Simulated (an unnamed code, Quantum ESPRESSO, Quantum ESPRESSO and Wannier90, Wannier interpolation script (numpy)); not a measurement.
# Berry curvature and Hall response of 1 ML Co on Nb(001), 1 substrate layers

Aim: the intrinsic anomalous Hall and Nernst conductivities of 1 ML Co on Nb(001), 1 substrate layers, and how far they are converged.

Main program and level: Quantum ESPRESSO and Wannier90; PBE, plane waves, spinors with spin–orbit coupling; Wannier interpolation.

## Step 1: Set-up

The cell holds 2 atoms: 1 Nb and 1 Co. Its edges and angles: a = 3.328 Å, b = 3.328 Å, c = 15.305 Å, α = 90.0°, β = 90.0°, γ = 90.0°. pseudomorphic film on a typed substrate lattice, hard-sphere layer spacings, unrelaxed, 14 A of vacuum. Vacuum lies along c.

Coordinates:

```cif
data_structure
_symmetry_space_group_name_H-M 'P 1'
_symmetry_Int_Tables_number 1
_cell_length_a 3.3279
_cell_length_b 3.3279
_cell_length_c 15.3054
_cell_angle_alpha 90.000
_cell_angle_beta 90.000
_cell_angle_gamma 90.000
_cell_volume 169.51
loop_
_atom_site_label
_atom_site_type_symbol
_atom_site_fract_x
_atom_site_fract_y
_atom_site_fract_z
_atom_site_occupancy
Nb1 Nb 0.00000 0.00000 0.45735 1
Co2 Co 0.50000 0.50000 0.54265 1
```

 

## Step 2: SCF on spinors

Anomalous and spin Hall currents need spin–orbit coupling here, so the states are spinors from the start. The run fixes the density and the energy scale for the windows of the Wannier step. With the coupling on, the direction of the moments lowers the symmetry and decides which components may be finite.

Starting order: parallel moments, majority spin along (0.00, 0.00, 1.00).

scf.in

```
&control
  calculation = 'scf', prefix = 'w', outdir = './tmp', pseudo_dir = './pseudo'
/
&system
  ibrav = 0, nat = 2, ntyp = 2
  ecutwfc = 82
  occupations = 'smearing', smearing = 'fd', degauss = 0.003675
  nbnd = 55
  noncolin = .true., lspinorb = .true.
  starting_magnetization(2) = 0.176, angle1(2) = 0.0000, angle2(2) = 0.0000
/
&electrons
  conv_thr = 1e-09, mixing_beta = 0.4, mixing_mode = 'plain', electron_maxstep = 100
/
CELL_PARAMETERS angstrom
 3.32790000 0.00000000 0.00000000
 0.00000000 3.32790000 0.00000000
 0.00000000 0.00000000 15.30542900
ATOMIC_SPECIES
 Nb 1.0 Nb.upf
 Co 1.0 Co.upf
ATOMIC_POSITIONS crystal
 Nb 0.00000000 0.00000000 0.45735400
 Co 0.50000000 0.50000000 0.54264600
K_POINTS automatic
 6 6 1 0 0 0
```

Run with:

```
OMP_NUM_THREADS=1 mpirun -n 2 pw.x -nk 2 -in scf.in > scf.out
```

The log of the run:

```text
[excerpt: banner, timings and solver notes left out]
Program PWSCF v.7.5 starts
     bravais-lattice index     =            0
     lattice parameter (alat)  =       6.2888  a.u.
     unit-cell volume          =    1143.8857 (a.u.)^3
     number of atoms/cell      =            2
     number of atomic types    =            2
     number of electrons       =        30.00
     number of Kohn-Sham states=           55
     kinetic-energy cutoff     =      82.0000  Ry
     charge density cutoff     =     328.0000  Ry
     scf convergence threshold =      1.0E-09
     mixing beta               =       0.4000
     number of iterations used =            8  plain     mixing
     Exchange-correlation= PBE
                           (   1   4   3   4   0   0   0)
     Noncollinear calculation with spin-orbit
     celldm(1)=   6.288820  celldm(2)=   0.000000  celldm(3)=   0.000000
     celldm(4)=   0.000000  celldm(5)=   0.000000  celldm(6)=   0.000000
     crystal axes: (cart. coord. in units of alat)
               a(1) = (   1.000000   0.000000   0.000000 )
               a(2) = (   0.000000   1.000000   0.000000 )
               a(3) = (   0.000000   0.000000   4.599125 )
     reciprocal axes: (cart. coord. in units 2 pi/alat)
               b(1) = (  1.000000  0.000000  0.000000 )
[... cut ...]
     estimated scf accuracy    <       0.00000008 Ry
     total magnetization       =    -0.00     0.00     2.04 Bohr mag/cell
     absolute magnetization    =     2.21 Bohr mag/cell
     iteration # 94     ecut=    82.00 Ry     beta= 0.40
     total energy              =    -430.33416966 Ry
     estimated scf accuracy    <       0.00000008 Ry
     total magnetization       =    -0.00    -0.00     2.04 Bohr mag/cell
     absolute magnetization    =     2.21 Bohr mag/cell
     iteration # 95     ecut=    82.00 Ry     beta= 0.40
     total energy              =    -430.33416980 Ry
     estimated scf accuracy    <       0.00000012 Ry
     total magnetization       =    -0.00     0.00     2.04 Bohr mag/cell
     absolute magnetization    =     2.21 Bohr mag/cell
     iteration # 96     ecut=    82.00 Ry     beta= 0.40
     total energy              =    -430.33417087 Ry
     estimated scf accuracy    <       0.00000013 Ry
     total magnetization       =    -0.00    -0.00     2.04 Bohr mag/cell
     absolute magnetization    =     2.21 Bohr mag/cell
     iteration # 97     ecut=    82.00 Ry     beta= 0.40
     total energy              =    -430.33417225 Ry
     estimated scf accuracy    <       0.00000009 Ry
     total magnetization       =    -0.00    -0.00     2.04 Bohr mag/cell
     absolute magnetization    =     2.21 Bohr mag/cell
     iteration # 98     ecut=    82.00 Ry     beta= 0.40
     iteration # 98     ecut=    82.00 Ry     beta= 0.40
```

Elapsed: 20 min, on 2 MPI ranks of Arm Neoverse V2, shared host.

The run was cut off at its time limit.

## Step 3: Summary of results

* Hall conductivities: none obtained

What this shows: The self-consistent run was stopped at its time limit, so no Wannier model was built.

[Logs and program files are shortened in this print: banners, set-up blocks, solver, clock and traceback lines can be left out without a mark of their own.]

[Logs are printed without paths, hosts, clocks, repeated set-up lines and the standing remarks that a program may print on its own settings, such as how far it seeks lower states.]

[Hosts, paths, dates, database ids (printed as entryN), source tags and the programs' standing remarks are cut or masked in the printed files.]

[Where a cell is said to come from a database of computed structures, the database is the Materials Project.]

[Lattice constants of own cells that a recipe calls measured were typed without a cited source.]
